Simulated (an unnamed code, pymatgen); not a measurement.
## From a powder pattern to the unit cell

A single-phase powder gives the lines below with Cu Kα (mean) X-rays, λ = 1.54184 Å. It contains I, Ni and Sc. Its calculated density is 5.64 g/cm³.

Simulated with pymatgen: kinematic powder X-ray diffraction, neutral independent atoms without anomalous dispersion, Lorentz-polarisation factor of an unpolarised beam without monochromator; isotropic B of 1.02 Å² (I), 1.42 Å² (Ni) and 1.4 Å² (Sc). Listed are all lines between 5° and 65°.

```
2θ (°)   d (Å)      I
11.542  7.6666    5.3
23.204  3.8333   32.0
26.743  3.3336   27.8
29.213  3.0571   40.8
35.116  2.5555    1.2
35.694  2.5154  100.0
44.681  2.0281   15.0
47.226  1.9246   45.0
47.434  1.9166   11.1
48.785  1.8667    0.4
53.258  1.7200   17.1
55.100  1.6668    3.2
55.287  1.6616    9.1
56.501  1.6287    5.4
60.191  1.5374    1.4
60.368  1.5333    0.3
60.577  1.5285   16.9
```

Find the lattice, the cell and the symmetry.

A cell with hexagonal axes accounts for every line: 1/d² = 4(h² + hk + k²)/(3a²) + l²/c². Least squares over the listed lines gives 4/(3a²) = 0.089989 and 1/c² = 0.017014 Å⁻².

```
2θ (°)  1/d² obs  hkl  1/d² calc
11.542   0.01701  001    0.01701
23.204   0.06805  002    0.06805
26.743   0.08999  100    0.08999
29.213   0.10700  101    0.10700
35.116   0.15313  003    0.15312
35.694   0.15804  102    0.15804
44.681   0.24311  103    0.24311
47.226   0.26997  110    0.26997
47.434   0.27221  004    0.27222
48.785   0.28698  111    0.28698
53.258   0.33802  112    0.33802
55.100   0.35995  200    0.35995
55.287   0.36221  104    0.36221
56.501   0.37697  201    0.37697
60.191   0.42308  113    0.42309
60.368   0.42534  005    0.42534
60.577   0.42801  202    0.42801
```

Cell: a = 3.8492 Å, c = 7.6666 Å; volume 98.4 Å³.

In the true structure no condition holds for general hkl: the lattice is primitive. The space group sets no further condition on zones or rows. Absences alone leave P3, P-3, P312, P321, P3m1, P31m, P-31m, P-3m1, P6, P-6, P6/m, P622, P6mm, P-6m2, P-62m and P6/mmm; intensities must choose among them.

The cell's mass is ρV/1.6605 = 334 u, which 1 × Sc2Ni2I (334.20 u each) matches.

The structure behind the pattern is Sc2Ni2I in P-6m2 (no. 187):

| site | atom | x | y | z |
| --- | --- | --- | --- | --- |
| 1f | I | 2/3 | 1/3 | 1/2 |
| 1e | Ni | 2/3 | 1/3 | 0 |
| 1c | Ni | 1/3 | 2/3 | 0 |
| 2g | Sc | 0 | 0 | 0.7930 |

The structure is made up (other elements in a known structure type) and was relaxed with DFT (PBEsol) in that symmetry; it need not be stable.

Wall times of the underlying runs (Sc2Ni2I), all on 4 threads of Arm Neoverse V1, shared host:

| program | run | level | atoms | k-mesh | cutoff | wall time |
| --- | --- | --- | --- | --- | --- | --- |
| pymatgen | X-ray powder pattern | – | – | – | – | 2 s |
| unnamed code | cell relaxation | PBEsol, spin-polarised | 5 | 8×8×4 | 420 eV | 96 s |

[Logs are printed without paths, hosts, clocks, repeated set-up lines and the standing remarks that a program may print on its own settings, such as how far it seeks lower states.]

[A formula made up here can match a known compound.]
